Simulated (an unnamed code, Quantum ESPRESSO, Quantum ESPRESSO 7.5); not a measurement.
# Thickness dependence of 1T-TiS2

Wanted: polarisability and band edges of 1T-TiS2, layer by layer.

Calculated with Quantum ESPRESSO 7.5; plane-wave DFT, PBE, GBRV ultrasoft pseudopotentials (geometry by the unnamed code with PAW datasets; geometry under PBE and PBE-D3(BJ)).

### Step 1. Set-up

The cell holds 3 atoms: 2 S and 1 Ti. Cell: a = 3.410 Å, b = 3.410 Å, c = 20.114 Å, α = 90.0°, β = 90.0°, γ = 120.0°. It derives from TiS2. Vacuum lies along c.

### Step 2. Geometry from the unnamed code, 1 layer

The geometry comes first, from a plane-wave PAW code, so that the later runs on this slab share one structure.

File input.yaml:

```yaml
crystal:
  lattice:
    - [3.41, 0.0, 0.0]
    - [-1.705, 2.9531466269, 0.0]
    - [0.0, 0.0, 20.1138828923]
  atoms:
    - { symbol: S, position: [0.6666666667, 0.3333333333, 0.4225936904] }
    - { symbol: Ti, position: [0.0, 0.0, 0.5] }
    - { symbol: S, position: [0.3333333333, 0.6666666667, 0.5774063096] }
kpoints:
  mp_grid: { grid: [12, 12, 1] }
hamiltonian:
  xc: pbe
scf:
  occupations: { method: fermi_dirac, width: 0.05 }
  convergence: { dr2_threshold: 1.0e-08 }
efield:
  axis: 3
  dipole_correction: true
  ramp_position: 0.97
  ramp_width: 0.04
relax:
  f_tol: 0.01
  cell: { fix: [c, alpha, beta] }
output:
  write_potential: true
  write_density: true
  volumetric_format: npy
```

The run is started by

```sh
dft run input.yaml --threads 4 --pin off --max-ram 8192MiB --backend cpu --events-out ev --progress --plain --runs-dir out
```

Numbers of over 12 decimals in the logs are rounded to 6 here.

The program printed:

```text
Warning: relax.cell: scf.convergence.dr2_threshold = 1e-8 eV is looser than the 3e-10 eV advised for a relaxation that steers and ends on the stress (1e-10 eV for each atom of the cell: 3). What an SCF threshold leaves in a stress goes as its square root, and in the free energy as the threshold itself, and one threshold admits the most on a small cell: [figures from the program's tests cut] Set scf.convergence.dr2_threshold to 3e-10 eV or tighter. The threshold is an SCF's pass mark: one that does not reach it within its budget of iterations ends unconverged, or closes short of it on a stop that the run arms, and scf.convergence.dr2_threshold's page says what that costs each kind of run
Engine: dft, aarch64-unknown-linux-gnu
Pseudopotentials: kind: paw
Pseudopotential: S, paw, valence charge 6, recommended cutoff 420 eV (normal), S.paw
Pseudopotential: Ti, paw, valence charge 12, recommended cutoff 420 eV (normal), Ti.paw
Functional definition: PBE
  parameter kappa = 0.804
  parameter beta = 0.066725
  exchange = pbe_x(kappa = kappa, mu = beta*pi^2/3)
  correlation = pbe_c(beta = beta)
Crystal: 3 atoms, lattice volume = 202.551 Å³
Basis set: ecut = 420 eV, 3931 PW (Γ), exchange–correlation on 48×48×270 points (8 copies of the dense FFT grid, shifted against one another)
Bands: 16, of which v1, the nominal top of the filled ones, is band 12 counted from 1 (11 counted from 0)
Symmetry: 6 space group operations
k-points: 19 of 144 (time reversal used)
Non-local potential: S, projectors of the file, l = 0: 2, l = 1: 2, l = 2: 2
Non-local potential: Ti, projectors of the file, l = 0: 3, l = 1: 2, l = 2: 3, l = 3: 1
PAW form: soft (Blöchl's): semilocal exchange-correlation on the pseudo side does not see the compensation charge
PAW one-centre angular grid: S, 110 points (default); XC on 64 Gauss nodes
PAW one-centre angular grid: Ti, 590 points (default); XC on 64 Gauss nodes
Initial density: superposition of atomic densities (neutral atoms: chi_scale 0, normalization atom), corrected by the library's trained network
Initial wavefunctions: pseudopotential atomic-orbital guess
Functional: x = pbe(κ = 0.804, μ = 0.219515), c = pbe(β = 0.066725)
SCF iter   1: F=—  HF=-4307.484108 eV  |F-HF|=—  |Δ(HF+E_count)|=         —  Δρ=1.15e-3  dr2=4.57e-3  ethr=1.77e-3  p=0.000 e·Å  D=1.48e-4 V/Å  ΔV_dip=-0.00 eV  dr2_dipole=1.51e-7  V_vac-E_F(+/−)=5.94/5.95 eV  ⟨swp⟩=8.1  Hψ=1959  notcnv=0
efield: sawtooth ramp at fractional position 0.9700 (set: `efield.ramp_position`, or a place that a band, a saddle search or an elastic batch's reference lends), width 0.0400; the density the first Hamiltonian is built on has a dipole p = 0.000 e·Å; the dipole correction subtracts the counter field D = 1.48e-4 V/Å, which shifts the + side's vacuum level by -0.00 eV against the − side's; the planar-averaged density in the ramp window peaks in size at 2.3e-5 e/Å³
preconditioner: auto → LDOS  [metal: Δε(μ)=0.108 eV  Ē_g=6.577 eV  σ=0.050 eV  W_gap=0.43  n_scr=12 (ndim 8)  ℏωp=10.4 eV  f_vac=0.665  D(μ)=0.72/eV (n_scr^D=4)  β→1.0]
SCF iter   2: F=—  HF=-4307.488325 eV  |F-HF|=—  |Δ(HF+E_count)|=   4.22e-3  Δρ=1.78e-3  dr2=1.77e-2  ethr=1.90e-5  p=-0.000 e·Å  D=-4.15e-5 V/Å  ΔV_dip=0.00 eV  dr2_dipole=2.96e-7  V_vac-E_F(+/−)=5.99/5.99 eV  ⟨swp⟩=3.1  Hψ=822  notcnv=0
SCF iter   3: F=—  HF=-4307.486602 eV  |F-HF|=—  |Δ(HF+E_count)|=   1.72e-3  Δρ=3.59e-4  dr2=6.38e-4  ethr=1.90e-5  p=0.000 e·Å  D=1.33e-5 V/Å  ΔV_dip=-0.00 eV  dr2_dipole=9.13e-10  V_vac-E_F(+/−)=5.91/5.91 eV  ⟨swp⟩=2.0  Hψ=494  notcnv=0
SCF iter   4: F=—  HF=-4307.486552 eV  |F-HF|=—  |Δ(HF+E_count)|=   5.00e-5  Δρ=5.36e-5  dr2=1.96e-5  ethr=2.66e-6  p=0.000 e·Å  D=1.16e-5 V/Å  ΔV_dip=-0.00 eV  dr2_dipole=7.57e-9  V_vac-E_F(+/−)=5.91/5.91 eV  ⟨swp⟩=2.1  Hψ=360  notcnv=0
SCF iter   5: F=—  HF=-4307.486488 eV  |F-HF|=—  |Δ(HF+E_count)|=   6.37e-5  Δρ=2.00e-5  dr2=9.56e-7  ethr=8.17e-8  p=-0.000 e·Å  D=-1.54e-6 V/Å  ΔV_dip=0.00 eV  dr2_dipole=1.20e-9  V_vac-E_F(+/−)=5.92/5.92 eV  ⟨swp⟩=2.1  Hψ=456  notcnv=0
SCF iter   6: F=—  HF=-4307.486465 eV  |F-HF|=—  |Δ(HF+E_count)|=   2.33e-5  Δρ=3.39e-6  dr2=1.78e-8  ethr=3.98e-9  p=0.000 e·Å  D=4.06e-6 V/Å  ΔV_dip=-0.00 eV  dr2_dipole=1.57e-10  V_vac-E_F(+/−)=5.92/5.92 eV  ⟨swp⟩=2.4  Hψ=495  notcnv=0
SCF iter   7: F=-4307.486465 eV  HF=-4307.486465 eV  |F-HF|=2.84e-8  |Δ(HF+E_count)|=   2.61e-7  Δρ=8.57e-7  dr2=1.70e-9  ethr=4.17e-11  p=0.000 e·Å  D=1.05e-6 V/Å  ΔV_dip=-0.00 eV  dr2_dipole=1.21e-10  V_vac-E_F(+/−)=5.92/5.92 eV  ⟨swp⟩=9.7  Hψ=2012  notcnv=0
SCF 1 converged in 7 iterations: F = -4307.486465 eV  dr2 = 1.70e-9
  greatest PAW one-centre occupation: 0.999 electrons in one spin orbital (limit 2), on the Ti atom at site 1 (counted from 0), in its partial waves of l = 0
relax step   1: F+E_penalty+E_count = -4307.48646525 eV  Δ(F+E_penalty+E_count) = +0.000e0 eV  max|allowed force component| = 1.477e0 eV/Å  Δτ_max = 0.0000 Å  P = -2.165 GPa  Ω = 202.551 Å³  fix = [c, alpha, beta]  reactions: c -3.637 GPa  (7 SCF iters, accepted)
Crystal: 3 atoms, lattice volume = 206.631 Å³
Basis set: ecut = 420 eV, 4027 PW (Γ), exchange–correlation on 48×48×270 points (8 copies of the dense FFT grid, shifted against one another)
Initial density: handed on by an earlier stage of this run
Initial wavefunctions: those handed on with the density
iter 1 solved again at ethr=8.12e-4 eV; its pass at ethr=3.10e-3 eV (dr2=1.95e-1 eV) is discarded
SCF iter   1: F=—  HF=-4307.702688 eV  |F-HF|=—  |Δ(HF+E_count)|=         —  Δρ=6.69e-3  dr2=2.34e-1  ethr=8.12e-4  p=0.000 e·Å  D=9.87e-7 V/Å  ΔV_dip=-0.00 eV  dr2_dipole=2.12e-10  V_vac-E_F(+/−)=5.91/5.91 eV  ⟨swp⟩=1.2  Hψ=2439  notcnv=0
efield: sawtooth ramp at fractional position 0.9700 (set: `efield.ramp_position`, or a place that a band, a saddle search or an elastic batch's reference lends), width 0.0400; the density the first Hamiltonian is built on has a dipole p = 0.000 e·Å; the dipole correction subtracts the counter field D = 9.87e-7 V/Å, which shifts the + side's vacuum level by -0.00 eV against the − side's; the planar-averaged density in the ramp window peaks in size at 2.3e-6 e/Å³
eigensolver tolerance schedule calibrated: the retry pair's looser diagonalisation under-reported the residual by θ = 0.17 (0.29/decade); ethr = c·dr2/N_el runs at the constant in force after the calibration composes with the one it found (an armed cap, an earlier calibration), c = 1.2e-2
[...]
SCF iter   4: F=—  HF=-4307.693165 eV  |F-HF|=—  |Δ(HF+E_count)|=   4.81e-4  Δρ=1.19e-4  dr2=4.49e-5  ethr=1.71e-5  p=0.000 e·Å  D=4.49e-6 V/Å  ΔV_dip=-0.00 eV  dr2_dipole=1.77e-10  V_vac-E_F(+/−)=5.81/5.81 eV  ⟨swp⟩=1.9  Hψ=373  notcnv=0
SCF iter   5: F=—  HF=-4307.693097 eV  |F-HF|=—  |Δ(HF+E_count)|=   6.82e-5  Δρ=2.44e-5  dr2=1.49e-6  ethr=1.87e-7  p=0.000 e·Å  D=1.78e-6 V/Å  ΔV_dip=-0.00 eV  dr2_dipole=4.23e-11  V_vac-E_F(+/−)=5.81/5.81 eV  ⟨swp⟩=2.9  Hψ=596  notcnv=0
SCF iter   6: F=—  HF=-4307.693077 eV  |F-HF|=—  |Δ(HF+E_count)|=   1.93e-5  Δρ=4.84e-6  dr2=3.78e-8  ethr=6.20e-9  p=0.000 e·Å  D=4.21e-6 V/Å  ΔV_dip=-0.00 eV  dr2_dipole=1.09e-10  V_vac-E_F(+/−)=5.81/5.81 eV  ⟨swp⟩=2.1  Hψ=447  notcnv=0
SCF iter   7: F=-4307.693077 eV  HF=-4307.693077 eV  |F-HF|=2.19e-9  |Δ(HF+E_count)|=   5.81e-8  Δρ=8.48e-7  dr2=1.92e-9  ethr=4.17e-11  p=-0.000 e·Å  D=-7.88e-9 V/Å  ΔV_dip=0.00 eV  dr2_dipole=3.49e-10  V_vac-E_F(+/−)=5.81/5.81 eV  ⟨swp⟩=9.9  Hψ=2059  notcnv=0
SCF 3 converged in 7 iterations: F = -4307.693077 eV  dr2 = 1.92e-9
relax step   3: F+E_penalty+E_count = -4307.69307741 eV  Δ(F+E_penalty+E_count) = -2.706e-2 eV  max|allowed force component| = 4.113e-2 eV/Å  Δτ_max = 0.0561 Å  P = -0.156 GPa  Ω = 204.286 Å³  energy of the carried Pulay correction = -2.428e-5 eV  fix = [c, alpha, beta]  reactions: c -0.092 GPa  (7 SCF iters, accepted)
[...]
relax step   4: F+E_penalty+E_count = -4307.69376820 eV  Δ(F+E_penalty+E_count) = -6.908e-4 eV  max|allowed force component| = 7.855e-3 eV/Å  Δτ_max = 0.0007 Å  P = -0.038 GPa  Ω = 203.324 Å³  energy of the carried Pulay correction = -1.083e-5 eV  fix = [c, alpha, beta]  reactions: c -0.018 GPa  (6 SCF iters, accepted)
Initial wavefunctions: pseudopotential atomic-orbital guess (no wavefunctions were taken with the density)
iter 1 solved again at ethr=8.31e-7 eV; its pass at ethr=3.10e-3 eV (dr2=1.99e-4 eV) is discarded
SCF iter   1: F=—  HF=-4307.693691 eV  |F-HF|=—  |Δ(HF+E_count)|=         —  Δρ=1.99e-5  dr2=2.28e-8  ethr=8.31e-7  p=0.000 e·Å  D=2.49e-6 V/Å  ΔV_dip=-0.00 eV  dr2_dipole=1.62e-11  V_vac-E_F(+/−)=5.80/5.80 eV  ⟨swp⟩=3.7  Hψ=2877  notcnv=0
efield: sawtooth ramp at fractional position 0.9700 (set: `efield.ramp_position`, or a place that a band, a saddle search or an elastic batch's reference lends), width 0.0400; the density the first Hamiltonian is built on has a dipole p = 0.000 e·Å; the dipole correction subtracts the counter field D = 2.49e-6 V/Å, which shifts the + side's vacuum level by -0.00 eV against the − side's; the planar-averaged density in the ramp window peaks in size at 2.3e-6 e/Å³
eigensolver tolerance schedule: the retry pair's looser diagonalisation over-reported the residual by 8739.39 of it (diagonalisation noise at an unbounded share of the residual, at the tolerance the schedule requests for it); recorded, not acted on — ethr = c·dr2/N_el stays at c = 1.0e-1
preconditioner: auto → LDOS  [insulator: Δε(μ)=0.393 eV  Ē_g=6.880 eV  σ=0.050 eV  W_gap=0.54  n_scr=12 (ndim 8)  ℏωp=10.4 eV  f_vac=0.678  D(μ)=0.41/eV (n_scr^D=2)  ε∞_Penn≈3.3  β→1.0]
SCF iter   2: F=—  HF=-4307.693780 eV  |F-HF|=—  |Δ(HF+E_count)|=   8.87e-5  Δρ=2.39e-6  dr2=1.15e-8  ethr=9.50e-11  p=0.000 e·Å  D=4.50e-6 V/Å  ΔV_dip=-0.00 eV  dr2_dipole=9.37e-11  V_vac-E_F(+/−)=5.80/5.80 eV  ⟨swp⟩=4.1  Hψ=866  notcnv=0
SCF iter   3: F=-4307.693780 eV  HF=-4307.693778 eV  |F-HF|=1.64e-6  |Δ(HF+E_count)|=   1.64e-6  Δρ=1.05e-6  dr2=3.23e-9  ethr=4.17e-11  p=0.000 e·Å  D=1.63e-6 V/Å  ΔV_dip=-0.00 eV  dr2_dipole=8.72e-11  V_vac-E_F(+/−)=5.80/5.80 eV  ⟨swp⟩=12.2  Hψ=2342  notcnv=0
SCF 5 converged in 3 iterations: F = -4307.693780 eV  dr2 = 3.23e-9
relax step   5: F+E_penalty+E_count = -4307.69378004 eV  Δ(F+E_penalty+E_count) = -1.184e-5 eV  max|allowed force component| = 7.882e-3 eV/Å  Δτ_max = 0.0000 Å  P = -0.038 GPa  Ω = 203.324 Å³  fix = [c, alpha, beta]  reactions: c -0.017 GPa  stress off target by 4.79e-2 GPa on what of the cell is left free  SCF on the basis re-selected at this cell (its energy is not comparable with the rows above)  (3 SCF iters)
basis re-selected at this cell: Δ(F+E_penalty+E_count) = -1.184e-5 eV, ΔP = +0.000 GPa vs the last step (what re-selecting the basis moved, of the pressure what is left beyond the Pulay correction that the steps carried, after the strain that the cell walked since its last selection, with what the two solves' SCF thresholds leave and, on support functions, any second-order correction that the steps lacked; it is no m [...]
WARN: The input density's exchange-correlation potential varies sharply where the density is thin. Do not read a vacuum level from v_tot or v_xc, or from such a field of the output density. On a cell that repeats whose density bears no net charge and no dipole along the vacuum's axis use v_es (v_loc + v_h of the components); under efield.dipole_correction with no amplitude use v_es + v_field, which holds any external [...]
SCF converged after 3 iterations
Free energy (F): -4307.693780 eV
Harris-Foulkes:  -4307.693778 eV  (|F-HF|=1.64e-6)
Internal energy: -4307.690318 eV  (E = F + TS)
E sigma→0 (E₀):  -4307.692049 eV
Entropy (-TS):   -0.003462 eV (-1.154 meV/atom)
Fermi energy:    -1.959476 eV
Dipole field:    D = 0.000014 V/Å  (p = 0.000016 e·Å, saw-weighted, corrected)
Work function:   Φ+ = 5.7988 eV   Φ− = 5.7990 eV
Levels:          The Fermi level and band energies are counted from a zero that moves with the ramp; work functions are not
--- Per-component energies (eV) ---
  E_band       = -448.845868
  E_kinetic    = 484.536771
  E_local      = -12423.178462  (includes V_loc(G=0)·N_el)
  E_nonlocal   = 62.586129
  E_hartree    = 5951.432484
  E_xc         = -292.102465
  E_vxc        = -297.289136  (∫ρ·V_xc dr)
  E_paw        = -2246.702264  (= ΣΔE_a)
  E_vpaw       = -178.362198  (= ΣTr[D̂ρ^β])
  E_aug_tail   = 0.000135  (compensation charges beyond the density's cutoff)
  E_efield     = 0.000000  (sawtooth field / dipole correction)
  E_vefield    = -0.000068  (∫n·V_field dr)
  E_ewald      = 4155.737354
  E_smearing   = -0.003462  (= −TS)
  E_closure    = 0.000000  (closes the sum)
  Σ components = -4307.693780   (vs F -4307.693780, Δ=0.00e0)
--- Forces (eV/Å), atoms counted from 1 ---
  atom   1  S     -0.00000000    -0.00000000     0.00787924
  atom   2  Ti     0.00000000     0.00000000    -0.00000567
  atom   3  S      0.00000000     0.00000000    -0.00788049
  max |Σ_I F_I| component: 6.92e-6 eV/Å
--- Stress (GPa, compression-positive) ---
       -0.047855       0.000000       0.000000
        0.000000      -0.047855      -0.000000
        0.000000      -0.000000      -0.017494
  P = ⅓ Tr σ = -0.0377 GPa (-0.377 kbar)
--- Band table (eV; the first three rows and the last of 19) ---
  k-point 0: bands = [... 8 lower, -4.7241, -3.3555, -1.9504, -1.9504, -1.5152, -1.5152, -0.8686, 1.6464]
  k-point 1: bands = [... 8 lower, -4.6953, -3.1523, -2.6423, -2.3431, -1.3453, -1.1380, -0.7126, 1.3531]
  k-point 2: bands = [... 8 lower, -4.6277, -3.7514, -2.9062, -2.8222, -1.4027, -0.7223, -0.4427, 0.9329]
  k-point 18: bands = [... 8 lower, -5.9692, -4.5842, -4.3442, -4.3441, -0.8454, -0.3591, -0.3591, 1.2416]
--- Relaxed structure (4 steps of the walk, 4 accepted, 1 SCFs on fresh bases) ---
  F+E_penalty+E_count = -4307.69378004 eV   max|allowed force component| = 7.882e-3 eV/Å   (the final SCF, on the basis selected at the relaxed cell)
  cell:  # Å, volume = 203.3240 Å³
    - [3.416497, 2.404288967233644e-19, 0]
    - [-1.708248, 2.958773, 0]
    - [0, 0, 20.1138828923]
  atoms:
    - { symbol: S, position: [0.666667, 0.333333, 0.429429] }
    - { symbol: Ti, position: [0, 0, 0.500000] }
    - { symbol: S, position: [0.333333, 0.666667, 0.570571] }
```

The job ended after 7.1 s (4 threads of Arm Neoverse V2, shared host; peak memory 0.43 GiB).

Relaxation path:

| step | energy less that of the first step (eV) | largest force component (eV/Å) | pressure (GPa) | volume (Å³) |
| --- | --- | --- | --- | --- |
| 1 | 0.0000 | 1.4766 | -2.16 | 202.55 |
| 2 | -0.1796 | 0.5339 | 0.54 | 206.63 |
| 3 | -0.2066 | 0.0411 | -0.16 | 204.29 |
| 4 | -0.2073 | 0.0079 | -0.04 | 203.32 |
| 5* | -0.2073 | 0.0079 | -0.04 | 203.32 |

Relaxation steps marked * repeat the geometry before them on a plane-wave basis chosen anew for their cell, so energy and pressure can jump there.

| cell as run | before | after | change |
| --- | --- | --- | --- |
| a (Å) | 3.410 | 3.416 | +0.2 % |
| b (Å) | 3.410 | 3.416 | +0.2 % |

The atoms that moved most (Å, along periodic axes as changes of fractional coordinates times the final cell, across vacuum about the mean position):

| atom | dx | dy | dz | length |
| --- | --- | --- | --- | --- |
| S3 | 0.000 | 0.000 | -0.137 | 0.137 |
| S1 | 0.000 | 0.000 | 0.137 | 0.137 |

Final coordinates:

```xyz
3
Lattice="3.4165 0.0000 0.0000 -1.7082 2.9588 0.0000 0.0000 0.0000 20.1139" Properties=species:S:1:pos:R:3
S     1.7082    0.9863    8.6375
Ti    0.0000    0.0000   10.0569
S     0.0000    1.9725   11.4764
```

Read from the output:

| Quantity | Value |
| --- | --- |
| free energy | -4307.6938 eV |
| energy at zero smearing | -4307.6920 eV |
| smearing term TS | 0.003462 eV |
| Fermi energy | -1.959 eV |
| gap by band count | 0.06861 eV |
| symmetry operations | 6 |
| work function of the upper face | 5.799 eV |
| work function of the lower face | 5.799 eV |
| dipole along the normal | 1.58e-5 e·Å |

(Continued in part 2 of 8.)

[Logs are printed without paths, hosts, clocks, repeated set-up lines and the standing remarks that a program may print on its own settings, such as how far it seeks lower states.]

[Hosts, paths, dates, database ids (printed as entryN), source tags and the programs' standing remarks are cut or masked in the printed files.]

[Maps of the electrostatic potential energy from the unnamed code leave out the sawtooth potential of an applied field or a dipole correction, so their vacuum need not be flat; planar profiles and work functions include it.]
